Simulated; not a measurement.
# Br on W(110), ontop start, 2x2 cell: work function, bands and core levels, part 2 of 4

Aim: how the adsorbate changes the work function, the valence spectrum and the core levels in Br on W(110), ontop start, 2x2 cell. Spin–orbit coupling is left out of the bands throughout.

DFT, PBE, plane-wave PAW, scalar-relativistic; PAW set soft_1 (the session's first sound run).

So far, work function, upper face (eV): step 2 (the clean face) 4.85.

**3. Relaxation**

System of this step: W16Br. The cell holds 17 atoms: 1 Br and 16 W. Its edges and angles: a = 6.340 Å, b = 5.491 Å, c = 24.275 Å, α = 90.0°, β = 90.0°, γ = 54.7°. It derives from W. How the cell was made: adsorbate; added: Br; site: ontop; coverage 0.25 monolayer; cell: 2x2; on one face. Regions: ad, 1 atom (1 Br); L1, 4 atoms (4 W); L2, 4 atoms (4 W); L3, 4 atoms (4 W); rest, 4 atoms (4 W). Vacuum lies along c.

The cut or typed positions aren't at rest, and spectra shift with geometry, so the relaxation comes first. 8 atoms are held to stand for the bulk. A dipole correction cancels the field between unlike faces.

input.yaml

```yaml
crystal:
  lattice:
    - [6.34, 0.0, 0.0]
    - [3.17, 4.4830569927, 0.0]
    - [0.0, 0.0, 24.2745854891]
  atoms:
    - { symbol: Br, position: [0.002312736, 0.0, 0.691034889] }
    - { symbol: W, position: [0.0, 0.0, 0.585986751] }
    - { symbol: W, position: [0.5, 0.0, 0.585986751] }
    - { symbol: W, position: [0.0, 0.5, 0.585986751] }
    - { symbol: W, position: [0.5, 0.5, 0.585986751] }
    - { symbol: W, position: [0.75, 0.5, 0.493646205] }
    - { symbol: W, position: [0.25, 0.5, 0.493646205] }
    - { symbol: W, position: [0.75, 0.0, 0.493646205] }
    - { symbol: W, position: [0.25, 0.0, 0.493646205] }
    - { symbol: W, position: [0.0, 0.0, 0.401305658] }
    - { symbol: W, position: [0.5, 0.0, 0.401305658] }
    - { symbol: W, position: [0.0, 0.5, 0.401305658] }
    - { symbol: W, position: [0.5, 0.5, 0.401305658] }
    - { symbol: W, position: [0.75, 0.5, 0.308965111] }
    - { symbol: W, position: [0.25, 0.5, 0.308965111] }
    - { symbol: W, position: [0.75, 0.0, 0.308965111] }
    - { symbol: W, position: [0.25, 0.0, 0.308965111] }
kpoints:
  mp_grid: { grid: [8, 8, 1] }
scf:
  occupations: { method: fermi_dirac, width: 0.05 }
  n_extra_bands: 14
hamiltonian:
  xc: pbe
  pseudopotentials: { kind: paw, paw: { folder: soft_1 } }
output:
  forces: true
  write_potential: true
  volumetric_format: []
efield:
  axis: 3
  dipole_correction: true
relax:
  f_tol: 0.03
  max_steps: 45
  constraints: [{ sites: [9, 10, 11, 12, 13, 14, 15, 16] }]
```

The run is started by

```bash
> dft run input.yaml --threads 8 --pin off --max-ram 40960MiB --backend cuda --events-out ev --progress --plain --runs-dir out
```

Numbers of over 12 decimals in the logs are rounded to 6 here.

The log of the run:

```text
[...]
concurrent solve slots: 7 of 8 are kept, ahead of what memory takes: no pass of the eigensolver takes more rounds on 7
[...]
Crystal: 17 atoms, lattice volume = 689.946 Å³
Basis set: ecut = 420 eV, 13505 PW (Γ), exchange–correlation on 90×80×360 points (8 copies of the dense FFT grid, shifted against one another)
Bands: 130, of which v1, the nominal top of the filled ones, is band 116 counted from 1 (115 counted from 0)
Symmetry: 2 space group operations
[...]
k-points: 21 of 64 (time reversal used)
[...]
SCF iter   1: F=—  HF=-168954.600693 eV  |F-HF|=—  |Δ(HF+E_count)|=         —  Δρ=4.18e-2  dr2=5.39e1  ethr=3.10e-3  p=-0.000 e·Å  D=-1.27e-7 V/Å  ΔV_dip=0.00 eV  dr2_dipole=7.07e-1  V_vac-E_F(+/−)=6.88/6.88 eV  ⟨swp⟩=9.8  Hψ=13903  notcnv=0
[...]
SCF iter   2: F=—  HF=-168949.514037 eV  |F-HF|=—  |Δ(HF+E_count)|=    5.09e0  Δρ=2.23e-2  dr2=8.99e0  ethr=3.10e-3  p=-0.046 e·Å  D=-1.21e-2 V/Å  ΔV_dip=0.29 eV  dr2_dipole=3.86e-1  V_vac-E_F(+/−)=5.16/4.86 eV  ⟨swp⟩=4.1  Hψ=6816  notcnv=0  defer=8
[...]
SCF iter   9: F=-168947.919763 eV  HF=-168947.919762 eV  |F-HF|=1.07e-6  |Δ(HF+E_count)|=   3.44e-6  Δρ=1.45e-5  dr2=1.90e-6  ethr=9.74e-9  p=-0.033 e·Å  D=-8.61e-3 V/Å  ΔV_dip=0.21 eV  dr2_dipole=1.80e-7  V_vac-E_F(+/−)=5.16/4.95 eV  ⟨swp⟩=14.3  Hψ=28943  notcnv=0
SCF 1 converged in 9 iterations: F = -168947.919763 eV  dr2 = 1.90e-6
[...]
relax step   1: F+E_penalty+E_count = -168947.91976348 eV  Δ(F+E_penalty+E_count) = +0.000e0 eV  max|allowed force component| = 1.089e0 eV/Å  Δτ_max = 0.0000 Å  (9 SCF iters, dr2 threshold 2.25e-5 eV, accepted)
[...]
SCF 2 converged in 6 iterations: F = -168947.837217 eV  dr2 = 1.28e-5
[...]
relax step   2: F+E_penalty+E_count = -168947.83721729 eV  Δ(F+E_penalty+E_count) = +8.255e-2 eV  max|allowed force component| = 2.062e0 eV/Å  Δτ_max = 0.1983 Å  (6 SCF iters, dr2 threshold 7.41e-5 eV, rejected (line search))
[...]
SCF 3 converged in 9 iterations: F = -168948.100469 eV  dr2 = 1.46e-8
relax step   3: F+E_penalty+E_count = -168948.10046870 eV  Δ(F+E_penalty+E_count) = -1.807e-1 eV  max|allowed force component| = 2.672e-1 eV/Å  Δτ_max = 0.0979 Å  (9 SCF iters, accepted)
[...]
relax step   4: F+E_penalty+E_count = -168948.11942970 eV  Δ(F+E_penalty+E_count) = -1.896e-2 eV  max|allowed force component| = 1.130e-1 eV/Å  Δτ_max = 0.0440 Å  (6 SCF iters, dr2 threshold 4.46e-6 eV, accepted)
[...]
SCF 5 converged in 6 iterations: F = -168948.121296 eV  dr2 = 8.44e-8
relax step   5: F+E_penalty+E_count = -168948.12129558 eV  Δ(F+E_penalty+E_count) = -1.866e-3 eV  max|allowed force component| = 1.913e-2 eV/Å  Δτ_max = 0.0241 Å  (6 SCF iters, accepted)
[...]
SCF converged after 6 iterations
[...]
--- Relaxed structure (5 steps of the walk, 4 accepted, 0 SCFs on fresh bases) ---
  F+E_penalty+E_count = -168948.12129558 eV   max|allowed force component| = 1.913e-2 eV/Å
  atoms:
    - { symbol: Br, position: [0.00170109, 0.0, 0.694264] }
    - { symbol: W, position: [2.4505118233786643e-5, 0.0, 0.591906] }
    - { symbol: W, position: [0.500076, 0.0, 0.582275] }
    - { symbol: W, position: [7.312145702559336e-5, 0.500075, 0.583344] }
    - { symbol: W, position: [0.500148, 0.499925, 0.583344] }
    - { symbol: W, position: [0.753282, 0.493450, 0.495198] }
    - { symbol: W, position: [0.246732, 0.506550, 0.495198] }
    - { symbol: W, position: [0.749149, 0.0, 0.494089] }
    - { symbol: W, position: [0.250788, 0.0, 0.494096] }
    - { symbol: W, position: [0.0, 0.0, 0.401305658] }
    - { symbol: W, position: [0.500000, 0.0, 0.401305658] }
    - { symbol: W, position: [0.0, 0.500000, 0.401305658] }
    - { symbol: W, position: [0.500000, 0.500000, 0.401305658] }
    - { symbol: W, position: [0.750000, 0.500000, 0.308965111] }
    - { symbol: W, position: [0.250000, 0.500000, 0.308965111] }
    - { symbol: W, position: [0.750000, 0.0, 0.308965111] }
    - { symbol: W, position: [0.250000, 0.0, 0.308965111] }
```

Wall time 8 s (1 × NVIDIA GB200 with 8 threads of Arm Neoverse V2, shared host); peak memory 1.4 GiB; 26 s of CPU time.

This run has no spin polarisation although its electron count is odd.

Relaxation path:

```
step  energy less that of the first step (eV)  largest force component (eV/Å)
   1                                   0.0000                          1.0886
   2                                   0.0825                          2.0625
   3                                  -0.1807                          0.2672
   4                                  -0.1997                          0.1130
   5                                  -0.2015                          0.0191
```

Relaxation step 2 was tried and not accepted.

The run keeps the 2 symmetry operations that it works with, so distortions that break them were not tested.

The atoms that moved most (Å):

```
atom      dx      dy      dz  length
  W2   0.000   0.000   0.144   0.144
  W3   0.000   0.000  -0.090   0.090
 Br1  -0.004   0.000   0.078   0.078
  W4   0.001   0.000  -0.064   0.064
  W5   0.001   0.000  -0.064   0.064
  W6   0.000  -0.029   0.038   0.048
  W7   0.000   0.029   0.038   0.048
  W8  -0.005   0.000   0.011   0.012
```

The relaxed structure:

```cif
data_structure
_symmetry_space_group_name_H-M 'P 1'
_symmetry_Int_Tables_number 1
_cell_length_a 6.3400
_cell_length_b 5.4906
_cell_length_c 24.2746
_cell_angle_alpha 90.000
_cell_angle_beta 90.000
_cell_angle_gamma 54.736
_cell_volume 689.95
loop_
_atom_site_label
_atom_site_type_symbol
_atom_site_fract_x
_atom_site_fract_y
_atom_site_fract_z
_atom_site_occupancy
Br1 Br 0.00170 0.00000 0.69426 1
W2 W 0.00002 0.00000 0.59191 1
W3 W 0.50008 0.00000 0.58227 1
W4 W 0.00007 0.50007 0.58334 1
W5 W 0.50015 0.49993 0.58334 1
W6 W 0.75328 0.49345 0.49520 1
W7 W 0.24673 0.50655 0.49520 1
W8 W 0.74915 0.00000 0.49409 1
W9 W 0.25079 0.00000 0.49410 1
W10 W 0.00000 0.00000 0.40131 1
W11 W 0.50000 0.00000 0.40131 1
W12 W 0.00000 0.50000 0.40131 1
W13 W 0.50000 0.50000 0.40131 1
W14 W 0.75000 0.50000 0.30897 1
W15 W 0.25000 0.50000 0.30897 1
W16 W 0.75000 0.00000 0.30897 1
W17 W 0.25000 0.00000 0.30897 1
```

Numbers from this step:

| Property | Result |
| --- | --- |
| free energy | -168948.1213 eV |
| energy at zero smearing | -168948.0741 eV |
| smearing term TS | 0.09440 eV |
| Fermi energy | 5.569 eV |
| symmetry operations | 2 |
| work function, upper face | 5.045 eV |
| work function, lower face | 4.931 eV |

The relaxation ends 12 meV an atom lower, with a largest force component of 0.019 eV/Å on the free atoms. For the work function, upper face, step 2 gave 4.85 eV; this run, with 17 atoms, gives 5.04 eV (+4 %).

**4. Bands by layer**

The main run: bands along the zone's path, each state's share in the top and middle regions, the DOS and the planar potential. The cell holds 4 small cells, so the bands are unfolded.

input.yaml

```yaml
crystal:
  lattice:
    - [6.34, 0.0, 0.0]
    - [3.17, 4.4830569927, 0.0]
    - [0.0, 0.0, 24.2745854891]
  atoms:
    - { symbol: Br, position: [0.0017010875, 0.0, 0.694263797] }
    - { symbol: W, position: [2.45051e-05, 0.0, 0.5919058048] }
    - { symbol: W, position: [0.5000755822, 0.0, 0.5822746421] }
    - { symbol: W, position: [7.31215e-05, 0.5000745834, 0.5833440799] }
    - { symbol: W, position: [0.5001477049, 0.4999254166, 0.5833440799] }
    - { symbol: W, position: [0.7532819226, 0.4934497321, 0.4951984921] }
    - { symbol: W, position: [0.2467316547, 0.5065502679, 0.4951984921] }
    - { symbol: W, position: [0.7491491895, 0.0, 0.4940894916] }
    - { symbol: W, position: [0.2507880748, 0.0, 0.4940960159] }
    - { symbol: W, position: [0.0, 0.0, 0.401305658] }
    - { symbol: W, position: [0.5, 0.0, 0.401305658] }
    - { symbol: W, position: [0.0, 0.5, 0.401305658] }
    - { symbol: W, position: [0.5, 0.5, 0.401305658] }
    - { symbol: W, position: [0.75, 0.5, 0.308965111] }
    - { symbol: W, position: [0.25, 0.5, 0.308965111] }
    - { symbol: W, position: [0.75, 0.0, 0.308965111] }
    - { symbol: W, position: [0.25, 0.0, 0.308965111] }
kpoints:
  mp_grid: { grid: [8, 8, 1] }
scf:
  occupations: { method: fermi_dirac, width: 0.05 }
  n_extra_bands: 20
hamiltonian:
  xc: pbe
  pseudopotentials: { kind: paw, paw: { folder: soft_1 } }
output:
  forces: true
  write_potential: true
  volumetric_format: []
  dos:
    projected:
      site_lists:
        adsorbate: [0]
        layer_1: [1, 2, 3, 4]
        layer_2: [5, 6, 7, 8]
        layer_3: [9, 10, 11, 12]
        other_layers: [13, 14, 15, 16]
    de: 0.05
    e_range: [-30, 12]
    method: { smearing: { sigma: 0.15, scheme: gaussian } }
  eigenstates:
    kpoints:
      - [0.0, 0.0, 0.0]
      - [-0.125, 0.0, 0.0]
      - [-0.25, 0.0, 0.0]
      - [-0.375, 0.0, 0.0]
      - [0.5, 0.0, 0.0]
      - [0.375, 0.0, 0.0]
      # [... 20 more points ...]
      - [-0.14285714, 0.14285714, 0.0]
      - [-0.07142857, 0.07142857, 0.0]
    e_range: [-8.0, 4.0]
    unfold:
      supercell_matrix: [[2, 0, 0], [0, 2, 0], [0, 0, 1]]
      layers:
        axis: 3
        edges: [0.144184, 0.424503, 0.424603, 0.573337, 0.573437, 0.859044]
efield:
  axis: 3
  dipole_correction: true
```

The log of the run:

```text
[...]
Crystal: 17 atoms, lattice volume = 689.946 Å³
Basis set: ecut = 420 eV, 13505 PW (Γ), exchange–correlation on 90×80×360 points (8 copies of the dense FFT grid, shifted against one another)
Bands: 136, of which v1, the nominal top of the filled ones, is band 116 counted from 1 (115 counted from 0)
Symmetry: 2 space group operations
[...]
k-points: 21 of 64 (time reversal used)
[...]
SCF iter   1: F=—  HF=-168954.879432 eV  |F-HF|=—  |Δ(HF+E_count)|=         —  Δρ=4.18e-2  dr2=5.36e1  ethr=3.10e-3  p=0.000 e·Å  D=1.59e-8 V/Å  ΔV_dip=-0.00 eV  dr2_dipole=7.11e-2  V_vac-E_F(+/−)=6.93/6.93 eV  ⟨swp⟩=10.0  Hψ=13953  notcnv=0  defer=5
[...]
SCF iter   6: F=—  HF=-168948.118844 eV  |F-HF|=—  |Δ(HF+E_count)|=   3.31e-3  Δρ=2.35e-4  dr2=1.35e-3  ethr=2.86e-6  p=-0.012 e·Å  D=-3.11e-3 V/Å  ΔV_dip=0.08 eV  dr2_dipole=6.52e-5  V_vac-E_F(+/−)=5.05/4.98 eV  ⟨swp⟩=2.6  Hψ=4211  notcnv=0  defer=91
[...]
SCF iter   9: F=—  HF=-168948.121294 eV  |F-HF|=—  |Δ(HF+E_count)|=   2.36e-3  Δρ=1.18e-5  dr2=1.89e-6  ethr=1.21e-8  p=-0.017 e·Å  D=-4.58e-3 V/Å  ΔV_dip=0.11 eV  dr2_dipole=4.30e-9  V_vac-E_F(+/−)=5.04/4.93 eV  ⟨swp⟩=2.9  Hψ=4342  notcnv=0  defer=91
[...]
SCF 1 converged in 11 iterations: F = -168948.121296 eV  dr2 = 5.42e-8
[...]
SCF converged after 11 iterations
[...]
```

Elapsed: 5.6 s, on 1 × NVIDIA GB200 with 8 threads; peak memory 2.7 GiB.

This step gave:

```
smearing term TS                               : 0.09439 eV
share of occupied states in no projected shell : 0.021 of the occupied states in the window
DOS at the Fermi level                         : 11.75 states/eV/cell
```

A(k,E), total over k along the path and E. Zero: Fermi level.

Ten even steps from '0' (0.05 eV⁻¹) to '9' (4.57 eV⁻¹), each cell a mean:
```
447786541454344777656553322234
312444364668621344346655322133
421323456764541132346654322244
221233348643222123333643332442
121134347532113124334411355431
122134577731012124456212534411
324356798632231435677534522213
444668989212344466899965223444
136787567412213678656875334531
236753233542234774234575456642
557643333333356754333578755455
775443321333477444332245656777
433222211342243222211245577644
222111111345322211111244688442
443310002556543320000234765444
433320004254333331000424311423
221131022225522123003122000242
543123231123554213323121000035
122213422111112211441210000001
002110111200000211111110000000
000211011000000112112000000000
000102212000000010221100000000
```
Columns: k along the path (Å⁻¹) from 0 to 6.15 (not evenly spaced); rows upwards: E (eV) from -7.7 to 1.71.

A(k,E), top over k along the path and E. Zero: Fermi level.

Ten even steps from '_' (0.01 eV⁻¹) to '@' (0.88 eV⁻¹), each cell a mean:
```
====++****++++++::++**++======******++++##****----::::----==
==::--========**++##++%%++==::--========**##++++--::::::==++
**==::----====**##%%**++****--::----====**##++++==------**##
--==::::====--++@@##**==----==..::++----==**==--==++==++**--
..----::--==--==@@##++::....==::::--====++==::::==%%##**++..
..::==--------**%%##==......--==------==++--::--##**%%##::..
::::++====++**%%####--::::::::++==++++******++++##==++++::::
----==##########**::::::------++##**####%%@@####====++==----
::--==####**++++++--::::::::--++####**++==++####====**++--::
====++++==----==----------====++++==----====****==**##**++==
++++++========----------==++++++========--==**%%%%##++++++++
####**======------++++==++####++====------==++**##**++**####
##******==------++%%%%++==##****++==------++############**##
++++++==--====----++####++++++====--====--==++====++++++**++
======--::......--==++%%##====----::....::----::------::====
========::......==::----==========::......==::::::....::::==
......::--..__::::::..::::......----..__::::....______......
....::..----::--..................==::::==....__________....
______....--++::..____________......==++....________________
______..........________________............________________
________....__..__________________..____..__________________
__________..::..____________________::::____________________
```
Columns: k along the path (Å⁻¹) from 0 to 6.15 (not evenly spaced); rows upwards: E (eV) from -7.7 to 1.71.

A(k,E), middle over k along the path and E. Zero: Fermi level.

Values in eV⁻¹, 12 rows by 16 columns, each cell a mean:
```
0.63 0.92 1.06 0.85 0.57 0.90 0.89 0.63 1.02 1.02 0.85 0.84 0.69 0.50 0.34 0.63
0.39 0.26 0.48 0.59 0.98 0.92 0.68 0.34 0.33 0.48 0.63 0.89 0.55 0.45 0.46 0.50
0.21 0.19 0.54 0.58 0.84 0.53 0.22 0.25 0.20 0.57 0.62 0.55 0.28 0.42 0.46 0.23
0.54 0.34 0.82 1.41 1.33 0.57 0.37 0.48 0.38 0.95 1.36 0.75 0.53 0.35 0.35 0.52
0.60 1.05 1.21 1.00 1.41 0.47 0.52 0.69 1.10 1.19 1.06 1.35 0.71 0.50 0.68 0.64
0.73 1.26 0.78 0.47 0.72 0.85 0.56 0.79 1.29 0.66 0.53 1.09 1.14 0.93 1.02 0.72
1.06 0.73 0.60 0.54 0.28 0.50 0.61 1.03 0.66 0.59 0.50 0.38 0.86 1.12 1.26 1.07
0.41 0.45 0.16 0.12 0.30 0.80 0.58 0.43 0.39 0.15 0.12 0.40 1.01 1.79 1.25 0.52
0.53 0.47 0.32 0.09 0.46 0.99 0.85 0.52 0.49 0.22 0.11 0.43 0.94 0.62 0.74 0.62
1.05 0.51 0.43 0.44 0.38 0.57 1.14 1.02 0.37 0.48 0.45 0.36 0.39 0.10 0.18 0.96
0.22 0.45 0.26 0.32 0.32 0.25 0.16 0.25 0.46 0.25 0.31 0.37 0.11 0.04 0.05 0.15
0.05 0.27 0.26 0.31 0.31 0.06 0.05 0.05 0.30 0.28 0.29 0.30 0.04 0.03 0.03 0.04
```
Columns: k along the path (Å⁻¹) from 0 to 6.15 (not evenly spaced); rows upwards: E (eV) from -7.7 to 1.71.

A(k,E), bottom over k along the path and E. Zero: Fermi level.

Ten even steps from '_' (0.02 eV⁻¹) to '@' (2.24 eV⁻¹), each cell a mean:
```
----##**##**++==..--====----==######++++++====----::..::----
::..::--------++--****##++::..----==----****++++--::::..----
==..__==..::==++**##++==++--....--..--==++**++==--::::::====
::::__::------==@@**==--::::..__::::----::**==------::==--::
__::....====----##++--::____--__::==------==....--****==--__
__......--====**##%%==..____::....======##::....++--==++..__
::..==--++++**%%%%**--....::..==--++++****++----++::::::..::
------##**%%@@@@@@::..::------==****@@@@@@@@****::::====----
..::++####**++++##--..::::..::**####**++++##**++----====--..
::--++**++--::----++--::..::--****==::::==++**++--++++++--::
==++**++==----::::----::::++++**++--------==####**++========
****==--::::::..__--::::--**++----::::::....--==++==++******
::::..........____::--::..::::..........____::--==****==--::
....::..__________::--==--......__________..----==****==--..
====----________::====****====--::________::::--++==----====
----::--::______--::==--------::--..______--..--::..__::::--
........--..__::..::::====......::--____--....::______..--..
==--::..::--::--....::----==--::..--------..::__________::--
......::..::==..::__..__......::..__----......____________..
____......__........__________......____....________________
______......__....______________..::....::__________________
__________::::....__________________::::....________________
```
Columns: k along the path (Å⁻¹) from 0 to 6.15 (not evenly spaced); rows upwards: E (eV) from -7.7 to 1.71.

[end of part 2 of 4]

[Logs are printed without paths, hosts, clocks, repeated set-up lines and the standing remarks that a program may print on its own settings, such as how far it seeks lower states.]

[Hosts, paths, dates, database ids (printed as entryN), source tags and the programs' standing remarks are cut or masked in the printed files.]

[Maps of the electrostatic potential energy from the program leave out the sawtooth potential of an applied field or a dipole correction, so their vacuum need not be flat; work functions include it.]
